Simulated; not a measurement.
# Adsorbates on Mg(0001) at a quarter monolayer

Which adsorbates raise and which lower the work function of Mg(0001), and does electronegativity tell?

Set-up. Plane waves with PAW datasets (the program's set soft_2), PBE; unreconstructed slabs of 4 layers at the tabulated experimental lattice constant with the lower two held, one adsorbate in a 2×2 cell relaxed from the site named, 6×6 k-points (12×12 for the clean 1×1 cell), 18 Å of vacuum, dipole correction. The dipole per adsorbate is the change of the cell's dipole; electronegativities are Pauling's.

The runs side by side:

| system | starting site | electronegativity, adsorbate less metal | clean (eV) | covered (eV) | change (eV) | dipole per adsorbate (D) |
| --- | --- | --- | --- | --- | --- | --- |
| Cs/Mg(0001) | fcc | −0.52 | 3.79 | 1.87 | −1.92 | +1.78 |
| Li/Mg(0001) | fcc | −0.33 | 3.79 | 2.25 | −1.54 | +1.40 |
| Ba/Mg(0001) | fcc | −0.42 | 3.79 | 2.29 | −1.49 | +1.35 |
| La/Mg(0001) | fcc | −0.21 | 3.79 | 2.34 | −1.45 | +1.30 |
| Ca/Mg(0001) | fcc | −0.31 | 3.79 | 2.60 | −1.19 | +1.04 |
| Y/Mg(0001) | fcc | −0.09 | 3.79 | 2.68 | −1.11 | +0.96 |
| Mg/Mg(0001) | fcc | 0.00 | 3.79 | 3.32 | −0.47 | +0.37 |
| H/Mg(0001) | fcc | +0.89 | 3.79 | 3.67 | −0.12 | +0.08 |
| F/Mg(0001) | fcc | +2.67 | 3.79 | 3.69 | −0.10 | +0.08 |
| C/Mg(0001) | fcc | +1.24 | 3.79 | 3.69 | −0.10 | +0.05 |
| O/Mg(0001) | fcc | +2.13 | 3.79 | 3.92 | +0.14 | −0.15 |
| Cl/Mg(0001) | fcc | +1.85 | 3.79 | 4.10 | +0.31 | −0.34 |
| Br/Mg(0001) | fcc | +1.65 | 3.79 | 4.16 | +0.38 | −0.40 |
| I/Mg(0001) | fcc | +1.35 | 3.79 | 4.18 | +0.39 | −0.42 |
| B/Mg(0001) | fcc | +0.73 | 3.79 | 4.35 | +0.57 | −0.64 |
| Si/Mg(0001) | fcc | +0.59 | 3.79 | 4.75 | +0.96 | −0.93 |
| Se/Mg(0001) | fcc | +1.24 | 3.79 | 4.78 | +1.00 | −0.99 |
| S/Mg(0001) | fcc | +1.27 | 3.79 | 4.80 | +1.01 | −1.00 |

**Reading.** The change runs from −1.92 eV (Cs/Mg(0001)) to +1.01 eV (S/Mg(0001)); falls of over 0.15 eV: 7, rises: 7, in between: 4. Over all rows it follows the electronegativity of the adsorbate loosely (correlation 0.72); among the 11 adsorbates with an electronegativity over 1.8 alone the correlation is −0.47. In the run itself the adsorbate sank to the height of the top metal layer or under it in C/Mg(0001). Of the 11 adsorbates whose electronegativity passes the metal's by 0.25 or more, 7 raise it by over 0.15 eV. A positive dipole has its positive end outwards. Worked for Cs/Mg(0001): +1.78 D is +0.371 e·Å, one in 35.7 Å², and the Helmholtz step −180.95 V·Å × p/A is −1.88 eV against a change of −1.92 eV; what is left is a shift on the thin slab's other side.

Caveats: In La/Mg(0001), Y/Mg(0001) and Mg/Mg(0001) the run itself pulled a metal atom over 0.6 Å out of the top layer, so the surface is rebuilt. One starting site was run; real layers may sit elsewhere, sink into the surface or rebuild it. Changes under about 0.15 eV are within the error of slabs this thin. The runs are without spin. The table is a selection: not every member that was run is listed.

Measured cost of this study's runs, whether or not they are used above (PBE, cutoff 420 eV), on shared hosts:

| run | formula | atoms | k-mesh | hardware | runs | wall time |
| --- | --- | --- | --- | --- | --- | --- |
| relaxation of atoms | Mg; Mg4S | 4 to 5 | 12×12×1 | 2 threads of Arm Neoverse V1 | 4 | 7.3 to 19 s each |
| relaxation of atoms and DOS | CsMg16; BaMg16; Mg16S | 17 | 6×6×1 | 2 threads of Arm Neoverse V1 | 3 | 99 s to 2.8 min each |
| relaxation of atoms | Mg; LiMg4 | 4 to 5 | 12×12×1 | 2 threads of Intel Xeon Platinum 8488C (Sapphire Rapids) | 2 | 5.8 to 12 s each |
| relaxation of atoms and DOS | LiMg16 | 17 | 6×6×1 | 2 threads of Intel Xeon Platinum 8488C (Sapphire Rapids) | 1 | 67 s |
| relaxation of atoms | various | 4 to 37 | 4×4×1 to 12×12×1 | 4 threads of Arm Neoverse V1 | 16 | 3.8 s to 15 min each |
| relaxation of atoms and DOS | various | 17 to 18 | 6×6×1 | 4 threads of Arm Neoverse V1 | 10 | 56 s to 8.2 min each |
| relaxation of atoms | Mg | 4 | 12×12×1 | 2 threads of Arm Neoverse V2 | 1 | 5.4 s |
| relaxation of atoms and DOS | CaMg16 | 17 | 6×6×1 | 2 threads of Arm Neoverse V2 | 1 | 1.8 min |
| relaxation of atoms | various | 4 to 5 | 12×12×1 | 2 threads of Arm Neoverse N1 | 8 | 12 to 61 s each |
| relaxation of atoms and DOS | various | 17 | 6×6×1 | 2 threads of Arm Neoverse N1 | 4 | 2.7 to 3.5 min each |
| relaxation of atoms | Mg; Mg4Br; Mg4I | 4 to 5 | 12×12×1 | 4 threads of Arm Neoverse V2 | 4 | 3.1 to 9 s each |
| relaxation of atoms and DOS | Mg16Br; Mg16I | 17 | 6×6×1 | 4 threads of Arm Neoverse V2 | 2 | 46 to 47 s each |
| relaxation of atoms | Mg; Mg4Se | 4 to 5 | 12×12×1 | 4 threads of Intel Xeon 6975P-C (Granite Rapids) | 2 | 2.3 to 5.7 s each |
| relaxation of atoms and DOS | Mg16Se | 17 | 6×6×1 | 4 threads of Intel Xeon 6975P-C (Granite Rapids) | 1 | 46 s |
